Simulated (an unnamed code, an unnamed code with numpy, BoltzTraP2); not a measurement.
Entries from a set of simulations; values are calculated unless marked as measured.

```
! title: LaCuTe2 (invented, CuAu-ordered zincblende type): polar coupling, polarons and model mobilities
! method: DFT PBEsol, scalar-relativistic, plane waves, PAW
! program: the unnamed code and the unnamed code with numpy post-processing
! settings of one run: cutoff 420 eV, 8×8×6 k-mesh, fixed occupations
! cost: 3 runs, 7.1 min in all on 2 threads of Intel Xeon 6975P-C (Granite Rapids), shared host (the runs of this entry)
! notes: The structure was built from a prototype and need not be the compound’s stable phase. In doubt: the program warns that the response may not be converged on this k-mesh (unnamed code), which bears on the force constants and all frequencies. The continuum model cannot tell whether a carrier traps itself on a few atoms, as holes do in many halides and oxides. Two models stand side by side: the polaron model dresses the carrier and counts polar modes alone, while the relaxation-time model keeps the bare mass and adds acoustic and impurity scattering, so their mobilities need not agree. Hellwarth’s formula also reads low where kT is well under the phonon energy, by about 3kT/2ħω. [rest of the remark cut]
! electron polaron: α = 0.378, binding 6.68 meV, Hellwarth mobility (polar modes) 424 cm²/Vs at 300 K
! hole polaron: α = 0.68, binding 12.1 meV, Hellwarth mobility (polar modes) 70.1 cm²/Vs at 300 K
! electron mobility, model, 300 K, 1e17 cm⁻³: 409 cm²/Vs
! hole mobility, model, 300 K, 1e17 cm⁻³: 60.1 cm²/Vs
! electron hydrogenic level: 15.6 meV, effective-mass donor or acceptor, conductivity mass and static constant
! electron bohr radius: 31.7 Å
! Fröhlich estimate of the gap shift: -18.5 meV, zero-point, weak-coupling estimate
CELL_PARAMETERS angstrom
4.60239 0.00000 0.00000
0.00000 4.60239 0.00000
0.00000 0.00000 6.54021
ATOMIC_POSITIONS crystal
Cu 0.00000 0.00000 0.00000
La 0.50000 0.50000 0.50000
Te 0.00000 0.50000 0.19150
Te 0.50000 0.00000 0.80850
```

[Launcher and loader lines and one remark on files are left out of these logs.]

[Logs are printed without paths, hosts, clocks, repeated set-up lines and the standing remarks that a program may print on its own settings, such as how far it seeks lower states.]

[Hosts, paths, dates, database ids (printed as entryN), source tags and the programs' standing remarks are cut or masked in the printed files.]
